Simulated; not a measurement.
**HfCuNi in the AlB2 type: lattice stability ahead of a resistivity run**

The plan: relax HfCuNi in the AlB2 type, check its phonons, and, if the lattice is stable, compute its Eliashberg function and ρ(T).

Main program and level: unnamed code; DFT PBEsol, scalar-relativistic, plane waves, PAW; PAW set soft_1.

The structure was built from a prototype and need not be the compound's stable phase.

### Step 1. The starting structure

Symmetry: P-6m2, No. 187, hexagonal system. The conventional cell has a = 3.674 Å, b = 3.674 Å, c = 3.858 Å, α = 90.00°, β = 90.00°, γ = 120.00°. Nearest to Hf lie 6 Ni at 2.87 Å and 6 Cu at 2.87 Å. Cu has 3 Ni at 2.12 Å and 6 Hf at 2.87 Å nearest. Nearest to Ni lie 3 Cu at 2.12 Å and 6 Hf at 2.87 Å. Farther neighbours are not listed.

### Step 2. Relaxation

Lattice constant and positions set the bands and the force constants, so the cell is relaxed first.

Contents of input.yaml:

```yaml
crystal:
  lattice:
    - [3.67444, 0.0, 0.0]
    - [-1.83722, 3.18215, 0.0]
    - [0.0, 0.0, 3.85816]
  atoms:
    - { symbol: Hf, position: [0.0, 0.0, 0.0] }
    - { symbol: Cu, position: [0.33333333, 0.66666667, 0.5] }
    - { symbol: Ni, position: [0.66666667, 0.33333333, 0.5] }
kpoints:
  mp_grid: { grid: [9, 9, 8] }
hamiltonian:
  xc: pbesol
  pseudopotentials: { kind: paw, paw: { folder: soft_1 }, xc_functional: pbe }
scf:
  occupations: { method: gaussian, width: 0.1 }
output:
  forces: true
  stress: true
  eigenvalues: true
relax:
  adjacent_minimum: "off"
  f_tol: 0.005
  max_steps: 80
  cell: { stress_tol: 0.05 }
```

Launch:

```console
$ dft run input.yaml --threads 4 --pin off --max-ram 12288MiB --backend cpu --events-out ev --progress --plain --runs-dir out
```

Numbers of over 12 decimals in the logs are rounded to 6 here.

Output:

```text
Engine: dft, aarch64-unknown-linux-gnu
Pseudopotentials: kind: paw
Pseudopotential: Hf, paw, valence charge 26, recommended cutoff 420 eV (normal), soft_1/Hf.paw
Pseudopotential: Cu, paw, valence charge 19, recommended cutoff 420 eV (normal), soft_1/Cu.paw
Pseudopotential: Ni, paw, valence charge 18, recommended cutoff 420 eV (normal), soft_1/Ni.paw
Functional definition: PBEsol
  exchange = pbesol_x
  correlation = pbesol_c
Crystal: 3 atoms, lattice volume = 45.112 Å³
Basis set: ecut = 420 eV, 877 PW (Γ), exchange–correlation on 50×50×54 points (8 copies of the dense FFT grid, shifted against one another)
Bands: 38, of which v1, the nominal top of the filled ones, is band 32 counted from 1 (31 counted from 0)
Symmetry: 12 space group operations
Space group: P-6m2 (ITA 187), of the structure as read, at distance tolerance 3.6e-5 Å
k-points: 60 of 648 (time reversal used)
Non-local potential: Hf, projectors of the file, l = 0: 3, l = 1: 2, l = 2: 2, l = 3: 3
Non-local potential: Cu, projectors of the file, l = 0: 3, l = 1: 2, l = 2: 3, l = 3: 1
Non-local potential: Ni, projectors of the file, l = 0: 3, l = 1: 2, l = 2: 3, l = 3: 1
PAW form: soft (Blöchl's): semilocal exchange-correlation on the pseudo side does not see the compensation charge
PAW frozen core: Hf, regenerated for the run's functional, and the local potential with it (the file was generated under x = pbe(κ = 0.804, μ = 0.219515), c = pbe(β = 0.066725))
PAW frozen core: Cu, regenerated for the run's functional, and the local potential with it (the file was generated under x = pbe(κ = 0.804, μ = 0.219515), c = pbe(β = 0.066725))
PAW frozen core: Ni, regenerated for the run's functional, and the local potential with it (the file was generated under x = pbe(κ = 0.804, μ = 0.219515), c = pbe(β = 0.066725))
PAW one-centre angular grid: Hf, 590 points (default); XC on 64 Gauss nodes
PAW one-centre angular grid: Cu, 590 points (default); XC on 64 Gauss nodes
PAW one-centre angular grid: Ni, 590 points (default); XC on 64 Gauss nodes
Initial density: superposition of atomic densities (chi_scale 0.1, normalization cell, long waves kept (reshape's long-wave potential 0.00 eV rms))
Initial wavefunctions: pseudopotential atomic-orbital guess
Functional: x = pbesol(κ = 0.804, μ = 0.123457), c = pbesol(β = 0.046)
SCF iter   1: F=—  HF=-28005.375715 eV  |F-HF|=—  |Δ(HF+E_count)|=         —  Δρ=8.55e-1  dr2=2.67e2  ethr=3.10e-3  ⟨swp⟩=5.3  Hψ=7316  notcnv=0
preconditioner: auto → Kerker (q_TF=auto, 2.884 Å⁻¹)  [metal: Δε(μ)=0.009 eV  Ē_g=13.828 eV  σ=0.100 eV  W_gap=0.05  n_scr=20 (ndim 8)  ℏωp=37.1 eV  f_vac=0.000  D(μ)=4.73/eV (n_scr^D=70)]
SCF iter   2: F=—  HF=-27996.251154 eV  |F-HF|=—  |Δ(HF+E_count)|=    9.12e0  Δρ=4.41e-1  dr2=7.56e1  ethr=3.10e-3  ⟨swp⟩=3.0  Hψ=5172  notcnv=0  defer=63
SCF iter   3: F=—  HF=-27992.856265 eV  |F-HF|=—  |Δ(HF+E_count)|=    3.39e0  Δρ=9.32e-2  dr2=4.61e0  ethr=3.10e-3  ⟨swp⟩=2.8  Hψ=3848  notcnv=0  defer=50
SCF iter   4: F=—  HF=-27992.426813 eV  |F-HF|=—  |Δ(HF+E_count)|=   4.29e-1  Δρ=4.59e-2  dr2=1.17e0  ethr=3.10e-3  ⟨swp⟩=2.0  Hψ=3507  notcnv=0  defer=65
SCF iter   5: F=—  HF=-27992.314328 eV  |F-HF|=—  |Δ(HF+E_count)|=   1.12e-1  Δρ=2.08e-2  dr2=3.10e-1  ethr=1.85e-3  ⟨swp⟩=2.0  Hψ=2551  notcnv=0  defer=66
SCF iter   6: F=—  HF=-27992.264828 eV  |F-HF|=—  |Δ(HF+E_count)|=   4.95e-2  Δρ=1.01e-2  dr2=4.40e-2  ethr=4.91e-4  ⟨swp⟩=2.0  Hψ=4062  notcnv=0  defer=75
SCF iter   7: F=—  HF=-27992.261911 eV  |F-HF|=—  |Δ(HF+E_count)|=   2.92e-3  Δρ=7.80e-3  dr2=3.00e-2  ethr=6.98e-5  ⟨swp⟩=2.0  Hψ=2885  notcnv=0  defer=75
SCF iter   8: F=—  HF=-27992.255524 eV  |F-HF|=—  |Δ(HF+E_count)|=   6.39e-3  Δρ=4.45e-3  dr2=7.89e-3  ethr=4.77e-5  ⟨swp⟩=2.0  Hψ=2853  notcnv=0  defer=75
SCF iter   9: F=—  HF=-27992.254423 eV  |F-HF|=—  |Δ(HF+E_count)|=   1.10e-3  Δρ=4.70e-4  dr2=1.09e-4  ethr=1.25e-5  ⟨swp⟩=2.0  Hψ=2755  notcnv=0  defer=75
SCF iter  10: F=—  HF=-27992.254408 eV  |F-HF|=—  |Δ(HF+E_count)|=   1.53e-5  Δρ=2.62e-4  dr2=2.46e-5  ethr=1.73e-7  ⟨swp⟩=2.1  Hψ=3743  notcnv=0  defer=75
SCF iter  11: F=—  HF=-27992.254440 eV  |F-HF|=—  |Δ(HF+E_count)|=   3.19e-5  Δρ=1.05e-4  dr2=4.29e-6  ethr=3.91e-8  ⟨swp⟩=2.0  Hψ=2716  notcnv=0  defer=75
SCF iter  12: F=—  HF=-27992.254440 eV  |F-HF|=—  |Δ(HF+E_count)|=   4.40e-7  Δρ=4.82e-5  dr2=5.67e-7  ethr=6.80e-9  ⟨swp⟩=2.0  Hψ=3005  notcnv=0  defer=75
SCF iter  13: F=-27992.254439 eV  HF=-27992.254439 eV  |F-HF|=9.99e-8  |Δ(HF+E_count)|=   6.94e-8  Δρ=1.81e-5  dr2=9.40e-8  ethr=1.59e-10  ⟨swp⟩=10.3  Hψ=11380  notcnv=0
SCF 1 converged in 13 iterations: F = -27992.254439 eV  dr2 = 9.40e-8
  greatest PAW one-centre occupation: 1.001 electrons in one spin orbital (limit 2), on the Ni atom at site 2 (counted from 0), in its partial waves of l = 1
relax step   1: F+E_penalty+E_count = -27992.25443937 eV  Δ(F+E_penalty+E_count) = +0.000e0 eV  max|allowed force component| = 1.018e-16 eV/Å  Δτ_max = 0.0000 Å  P = +5.139 GPa  Ω = 45.112 Å³  (13 SCF iters, dr2 threshold 1.00e-7 eV, accepted)
Crystal: 3 atoms, lattice volume = 44.771 Å³
Basis set: ecut = 420 eV, 889 PW (Γ), exchange–correlation on 50×50×54 points (8 copies of the dense FFT grid, shifted against one another)
Initial density: handed on by an earlier stage of this run
Initial wavefunctions: those handed on with the density
iter 1 solved again at ethr=2.49e-5 eV; its pass at ethr=3.10e-3 eV (dr2=1.57e-2 eV) is discarded
SCF iter   1: F=—  HF=-27992.617501 eV  |F-HF|=—  |Δ(HF+E_count)|=         —  Δρ=6.47e-3  dr2=1.55e-2  ethr=2.49e-5  ⟨swp⟩=2.9  Hψ=14975  notcnv=0
preconditioner: auto → Kerker (q_TF=auto, 2.888 Å⁻¹)  [metal: Δε(μ)=0.021 eV  Ē_g=13.269 eV  σ=0.100 eV  W_gap=0.12  n_scr=20 (ndim 8)  ℏωp=37.2 eV  f_vac=0.000  D(μ)=3.13/eV (n_scr^D=28)]
SCF iter   2: F=—  HF=-27992.615219 eV  |F-HF|=—  |Δ(HF+E_count)|=   2.28e-3  Δρ=3.49e-3  dr2=5.74e-3  ethr=2.45e-5  ⟨swp⟩=1.0  Hψ=2280  notcnv=0
SCF iter   3: F=—  HF=-27992.613999 eV  |F-HF|=—  |Δ(HF+E_count)|=   1.22e-3  Δρ=8.34e-4  dr2=2.46e-4  ethr=9.11e-6  ⟨swp⟩=2.0  Hψ=3610  notcnv=0
SCF iter   4: F=—  HF=-27992.613975 eV  |F-HF|=—  |Δ(HF+E_count)|=   2.48e-5  Δρ=3.65e-4  dr2=5.38e-5  ethr=3.91e-7  ⟨swp⟩=2.6  Hψ=4216  notcnv=0
SCF iter   5: F=—  HF=-27992.613962 eV  |F-HF|=—  |Δ(HF+E_count)|=   1.23e-5  Δρ=1.67e-4  dr2=9.45e-6  ethr=8.54e-8  ⟨swp⟩=2.1  Hψ=3716  notcnv=0
SCF iter   6: F=—  HF=-27992.613960 eV  |F-HF|=—  |Δ(HF+E_count)|=   1.92e-6  Δρ=6.58e-5  dr2=1.24e-6  ethr=1.50e-8  ⟨swp⟩=2.0  Hψ=4096  notcnv=0
[...]
SCF iter   9: F=-27992.923007 eV  HF=-27992.923007 eV  |F-HF|=6.26e-9  |Δ(HF+E_count)|=   9.09e-8  Δρ=8.91e-6  dr2=1.92e-8  ethr=3.20e-10  ⟨swp⟩=5.0  Hψ=10083  notcnv=0
SCF 3 converged in 9 iterations: F = -27992.923007 eV  dr2 = 1.92e-8
relax step   3: F+E_penalty+E_count = -27992.92300707 eV  Δ(F+E_penalty+E_count) = -3.090e-1 eV  max|allowed force component| = 1.018e-16 eV/Å  Δτ_max = 0.0000 Å  P = +0.920 GPa  Ω = 44.592 Å³  energy of the carried Pulay correction = +1.175e-4 eV  (9 SCF iters, dr2 threshold 3.00e-7 eV, accepted)
[... from here on, the SCF cycles and remarks between the steps are left out ...]
relax step   4: F+E_penalty+E_count = -27993.11989148 eV  Δ(F+E_penalty+E_count) = -1.969e-1 eV  max|allowed force component| = 6.785e-17 eV/Å  Δτ_max = 0.0000 Å  P = +2.128 GPa  Ω = 43.565 Å³  energy of the carried Pulay correction = +5.671e-4 eV  (10 SCF iters, dr2 threshold 3.00e-7 eV, accepted)
relax step   5: F+E_penalty+E_count = -27993.25384289 eV  Δ(F+E_penalty+E_count) = -1.340e-1 eV  max|allowed force component| = 7.401e-17 eV/Å  Δτ_max = 0.0000 Å  P = -0.595 GPa  Ω = 43.482 Å³  energy of the carried Pulay correction = +5.383e-4 eV  (8 SCF iters, dr2 threshold 3.00e-7 eV, accepted)
relax step   6: F+E_penalty+E_count = -27993.26799621 eV  Δ(F+E_penalty+E_count) = -1.415e-2 eV  max|allowed force component| = 7.093e-17 eV/Å  Δτ_max = 0.0000 Å  P = -0.193 GPa  Ω = 43.120 Å³  energy of the carried Pulay correction = +7.013e-4 eV  (8 SCF iters, dr2 threshold 3.00e-7 eV, accepted)
relax step   7: F+E_penalty+E_count = -27993.27023516 eV  Δ(F+E_penalty+E_count) = -2.239e-3 eV  max|allowed force component| = 1.419e-16 eV/Å  Δτ_max = 0.0000 Å  P = +0.021 GPa  Ω = 42.347 Å³  energy of the carried Pulay correction = +1.039e-3 eV  (9 SCF iters, dr2 threshold 3.00e-7 eV, accepted)
relax step   8: F+E_penalty+E_count = -27993.28050122 eV  Δ(F+E_penalty+E_count) = -1.027e-2 eV  max|allowed force component| = 8.018e-17 eV/Å  Δτ_max = 0.0000 Å  P = -0.118 GPa  Ω = 42.780 Å³  energy of the carried Pulay correction = +8.496e-4 eV  (8 SCF iters, dr2 threshold 3.00e-7 eV, accepted)
relax step   9: F+E_penalty+E_count = -27993.28115607 eV  Δ(F+E_penalty+E_count) = -6.548e-4 eV  max|allowed force component| = 2.190e-16 eV/Å  Δτ_max = 0.0000 Å  P = +0.028 GPa  Ω = 42.622 Å³  energy of the carried Pulay correction = +9.204e-4 eV  (6 SCF iters, dr2 threshold 3.00e-7 eV, accepted)
relax step  10: F+E_penalty+E_count = -27993.28131451 eV  Δ(F+E_penalty+E_count) = -1.584e-4 eV  max|allowed force component| = 6.785e-17 eV/Å  Δτ_max = 0.0000 Å  P = +0.011 GPa  Ω = 42.667 Å³  energy of the carried Pulay correction = +9.006e-4 eV  (6 SCF iters, dr2 threshold 2.69e-7 eV, accepted)
relax step  11: F+E_penalty+E_count = -27993.29791387 eV  Δ(F+E_penalty+E_count) = -1.660e-2 eV  max|allowed force component| = 5.860e-17 eV/Å  Δτ_max = 0.0000 Å  P = +0.761 GPa  Ω = 42.667 Å³  stress off target by 1.16e0 GPa  SCF on the basis re-selected at this cell (its energy is not comparable with the rows above)  (11 SCF iters)
relax step  12: F+E_penalty+E_count = -27993.29920599 eV  Δ(F+E_penalty+E_count) = -1.292e-3 eV  max|allowed force component| = 3.084e-17 eV/Å  Δτ_max = 0.0000 Å  P = -0.028 GPa  Ω = 42.804 Å³  energy of the carried Pulay correction = -7.349e-5 eV  (7 SCF iters, dr2 threshold 3.00e-7 eV, accepted)
relax step  13: F+E_penalty+E_count = -27993.29921744 eV  Δ(F+E_penalty+E_count) = -1.145e-5 eV  max|allowed force component| = 1.234e-16 eV/Å  Δτ_max = 0.0000 Å  P = -0.005 GPa  Ω = 42.792 Å³  energy of the carried Pulay correction = -6.908e-5 eV  (6 SCF iters, dr2 threshold 1.60e-8 eV, accepted)
iter 1 solved again at ethr=1.52e-8 eV; its pass at ethr=3.10e-3 eV (dr2=9.60e-6 eV) is discarded
SCF iter   1: F=—  HF=-27993.299271 eV  |F-HF|=—  |Δ(HF+E_count)|=         —  Δρ=7.08e-4  dr2=4.44e-6  ethr=1.52e-8  ⟨swp⟩=6.2  Hψ=17646  notcnv=0
SCF iter   2: F=—  HF=-27993.299271 eV  |F-HF|=—  |Δ(HF+E_count)|=   3.11e-8  Δρ=3.61e-4  dr2=1.15e-6  ethr=7.04e-9  ⟨swp⟩=1.0  Hψ=2281  notcnv=0
SCF iter   3: F=—  HF=-27993.299278 eV  |F-HF|=—  |Δ(HF+E_count)|=   6.66e-6  Δρ=7.45e-6  dr2=1.05e-8  ethr=1.83e-9  ⟨swp⟩=2.1  Hψ=2668  notcnv=0
SCF iter   4: F=—  HF=-27993.299278 eV  |F-HF|=—  |Δ(HF+E_count)|=   1.85e-8  Δρ=6.22e-7  dr2=6.66e-11  ethr=1.66e-11  ⟨swp⟩=3.5  Hψ=4877  notcnv=0
SCF iter   5: F=—  HF=-27993.299278 eV  |F-HF|=—  |Δ(HF+E_count)|=  4.00e-11  Δρ=4.31e-7  dr2=6.01e-11  ethr=1.00e-12  ⟨swp⟩=2.5  Hψ=3326  notcnv=0
SCF iter   6: F=-27993.299278 eV  HF=-27993.299278 eV  |F-HF|=1.82e-11  |Δ(HF+E_count)|=  7.28e-12  Δρ=1.59e-7  dr2=8.76e-12  ethr=1.00e-12  ⟨swp⟩=7.8  Hψ=14628  notcnv=0
SCF 14 converged in 6 iterations: F = -27993.299278 eV  dr2 = 8.76e-12
relax step  14: F+E_penalty+E_count = -27993.29927762 eV  Δ(F+E_penalty+E_count) = -6.018e-5 eV  max|allowed force component| = 1.388e-16 eV/Å  Δτ_max = 0.0000 Å  P = -0.005 GPa  Ω = 42.792 Å³  stress off target by 9.86e-3 GPa  SCF on the basis re-selected at this cell (its energy is not comparable with the rows above)  (6 SCF iters)
basis re-selected at this cell: Δ(F+E_penalty+E_count) = -6.018e-5 eV, ΔP = -0.000 GPa vs the last step (what re-selecting the basis moved, of the pressure what is left beyond the Pulay correction that the steps carried, after the strain that the cell walked since its last selection, with what the two solves' SCF thresholds leave and, on support functions, any second-order correction that the steps lacked; it is no m [...]
SCF converged after 6 iterations
Free energy (F): -27993.299278 eV
Harris-Foulkes:  -27993.299278 eV  (|F-HF|=1.82e-11)
Internal energy: -27993.287658 eV  (E = F + TS)
E sigma→0 (E₀):  -27993.293468 eV
Entropy (-TS):   -0.011619 eV (-3.873 meV/atom)
Fermi energy:    18.444450 eV
--- Per-component energies (eV) ---
  E_band       = -609.616303
  E_kinetic    = 1015.576507
  E_local      = -13331.307130  (includes V_loc(G=0)·N_el)
  E_nonlocal   = 837.066345
  E_hartree    = 6378.159069
  E_xc         = -447.207713
  E_vxc        = -491.308879  (∫ρ·V_xc dr)
  E_paw        = -10974.973450  (= ΣΔE_a)
  E_vpaw       = -1395.962917  (= ΣTr[D̂ρ^β])
  E_aug_tail   = 0.001758  (compensation charges beyond the density's cutoff)
  E_ewald      = -11472.257593
  E_core_change = 1.654548  (= ΣΔE_core)
  E_smearing   = -0.011619  (= −TS)
  E_closure    = 0.000000  (closes the sum)
  Σ components = -27993.299278   (vs F -27993.299278, Δ=0.00e0)
--- Forces (eV/Å), atoms counted from 1 ---
  atom   1  Hf     0.00000000     0.00000000    -0.00000000
  atom   2  Cu    -0.00000000     0.00000000    -0.00000000
  atom   3  Ni     0.00000000    -0.00000000     0.00000000
  max |Σ_I F_I| component: 2.78e-17 eV/Å
--- Stress (GPa, compression-positive) ---
       -0.002213       0.000000      -0.000000
        0.000000      -0.002213       0.000000
       -0.000000       0.000000      -0.009857
  P = ⅓ Tr σ = -0.0048 GPa (-0.048 kbar)
--- Band table (eV; the first three rows and the last of 60) ---
  k-point 0: bands = [... 28 lower, 17.1343, 17.1343, 18.0528, 18.0528, 18.3114, 23.2682, 23.2682, 24.4376, ... 2 higher]
  k-point 1: bands = [... 28 lower, 17.0129, 17.0129, 18.5321, 18.5321, 18.7203, 22.3416, 22.3416, 24.5193, ... 2 higher]
  k-point 2: bands = [... 28 lower, 16.8370, 16.8370, 19.5198, 19.6015, 19.6015, 21.2483, 21.2483, 23.7352, ... 2 higher]
  k-point 59: bands = [... 28 lower, 16.8583, 17.5449, 18.1519, 18.4370, 18.4991, 19.8244, 22.5450, 24.3003, ... 2 higher]
--- Relaxed structure (12 steps of the walk, 12 accepted, 2 SCFs on fresh bases) ---
  F+E_penalty+E_count = -27993.29927762 eV   max|allowed force component| = 1.388e-16 eV/Å   (the final SCF, on the basis selected at the relaxed cell)
  cell:  # Å, volume = 42.7921 Å³
    - [4.104588, 0, 0.0]
    - [-2.052294, 3.554677, 0.0]
    - [0.0, 0.0, 2.932877]
  atoms:
    - { symbol: Hf, position: [0, 0, 0.0] }
    - { symbol: Cu, position: [0.333333, 0.666667, 0.5] }
    - { symbol: Ni, position: [0.666667, 0.333333, 0.5] }
```

Run time: 46 s. Hardware: 4 threads of Arm Neoverse V2, shared host; peak memory 0.5 GiB.

This run has no spin polarisation, although Ni can carry a moment.

Relaxation path:

| step | energy less that of the first step (eV) | largest force component (eV/Å) | pressure (GPa) | volume (Å³) |
| --- | --- | --- | --- | --- |
| 1 | 0.0000 | 0.0000 | 5.14 | 45.11 |
| 2 | -0.3595 | 0.0000 | 3.34 | 44.77 |
| 3 | -0.6686 | 0.0000 | 0.92 | 44.59 |
| 4 | -0.8655 | 0.0000 | 2.13 | 43.57 |
| 5 | -0.9994 | 0.0000 | -0.59 | 43.48 |
| 6 | -1.0136 | 0.0000 | -0.19 | 43.12 |
| 7 | -1.0158 | 0.0000 | 0.02 | 42.35 |
| 8 | -1.0261 | 0.0000 | -0.12 | 42.78 |
| 9 | -1.0267 | 0.0000 | 0.03 | 42.62 |
| 10 | -1.0269 | 0.0000 | 0.01 | 42.67 |
| 11* | -1.0435 | 0.0000 | 0.76 | 42.67 |
| 12 | -1.0448 | 0.0000 | -0.03 | 42.80 |
| 13 | -1.0448 | 0.0000 | 0.00 | 42.79 |
| 14* | -1.0448 | 0.0000 | 0.00 | 42.79 |

Relaxation steps marked * repeat the geometry before them on a plane-wave basis chosen anew for their cell, so energy and pressure can jump there.

The run keeps the 12 symmetry operations that it works with, so distortions that break them were not tested.

```
     cell as run  before  after   change
           a (Å)   3.674  4.105  +11.7 %
           b (Å)   3.674  4.105  +11.7 %
           c (Å)   3.858  2.933  -24.0 %
volume (Å³/atom)   15.04  14.26   -5.1 %
```

The relaxed structure:

```xyz
3
Lattice="4.1046 0.0000 0.0000 -2.0523 3.5547 0.0000 0.0000 0.0000 2.9329" Properties=species:S:1:pos:R:3 pbc="T T T"
Hf    0.0000    0.0000    0.0000
Cu    0.0000    2.3698    1.4664
Ni    2.0523    1.1849    1.4664
```

This step gave:

```
pressure          : -0.004761 GPa
volume per atom   : 14.26 Å³/atom
metallic on mesh  : yes
gap on the k-mesh : 0 eV
```

The largest force is now zero by symmetry and the largest stress component 0.0099 GPa.

### Step 3. Tight relaxation

No force is left; the cell is relaxed once more with another smearing and tight thresholds.

input.yaml, the sections that differ from step 2:

```yaml
crystal:
  lattice:
    - [4.1045878575, 0.0, 0.0]
    - [-2.0522939288, 3.5546773567, 0.0]
    - [0.0, 0.0, 2.9328769812]
  atoms:
    - { symbol: Hf, position: [0.0, 0.0, 0.0] }
    - { symbol: Cu, position: [0.3333333333, 0.6666666667, 0.5] }
    - { symbol: Ni, position: [0.6666666667, 0.3333333333, 0.5] }
kpoints:
  mp_grid: { grid: [9, 9, 10] }
scf:
  occupations: { method: methfessel_paxton, width: 0.2 }
relax:
  adjacent_minimum: "off"
  f_tol: 0.001
  max_steps: 60
  cell: { stress_tol: 0.01 }
# hamiltonian, output: as in step 2
```

Output:

```text
[the first part of the log is left out]
  E_paw        = -10974.979132  (= ΣΔE_a)
  E_vpaw       = -1395.979598  (= ΣTr[D̂ρ^β])
  E_aug_tail   = 0.001755  (compensation charges beyond the density's cutoff)
  E_ewald      = -11472.908964
  E_core_change = 1.654548  (= ΣΔE_core)
  E_smearing   = 0.000491  (= −TS)
  E_closure    = 0.000000  (closes the sum)
  Σ components = -27993.295791   (vs F -27993.295791, Δ=0.00e0)
[...]
--- Stress (GPa, compression-positive) ---
        0.005744      -0.000000      -0.000000
       -0.000000       0.005744       0.000000
       -0.000000       0.000000      -0.000237
  P = ⅓ Tr σ = 0.0037 GPa (0.037 kbar)
--- Band table (eV; the first three rows and the last of 72) ---
[...]
--- Relaxed structure (3 steps of the walk, 3 accepted, 1 SCFs on fresh bases) ---
[...]
cell:  # Å, volume = 42.7854 Å³
    - [4.104611, 2.8867707696902226e-11, 0]
    - [-2.052306, 3.554697, 0]
    - [0, 0, 2.932388]
  atoms:
    - { symbol: Hf, position: [0, 0, 0] }
    - { symbol: Cu, position: [0.333333, 0.666667, 0.500000] }
    - { symbol: Ni, position: [0.666667, 0.333333, 0.500000] }
```

Wall time 13 s (4 threads); peak memory 0.51 GiB; 48 s of CPU time.

Little changed from the start: no atom moved by 0.005 Å and no cell edge by 0.1 %.

This step gave:

```
pressure : 0.003750 GPa
```

The largest force is now zero by symmetry and the largest stress component 0.0057 GPa, small enough for phonons.

(Continued in part 2 of 3.)

[Logs are printed without paths, hosts, clocks, repeated set-up lines and the standing remarks that a program may print on its own settings, such as how far it seeks lower states.]

[Hosts, paths, dates, database ids (printed as entryN), source tags and the programs' standing remarks are cut or masked in the printed files.]
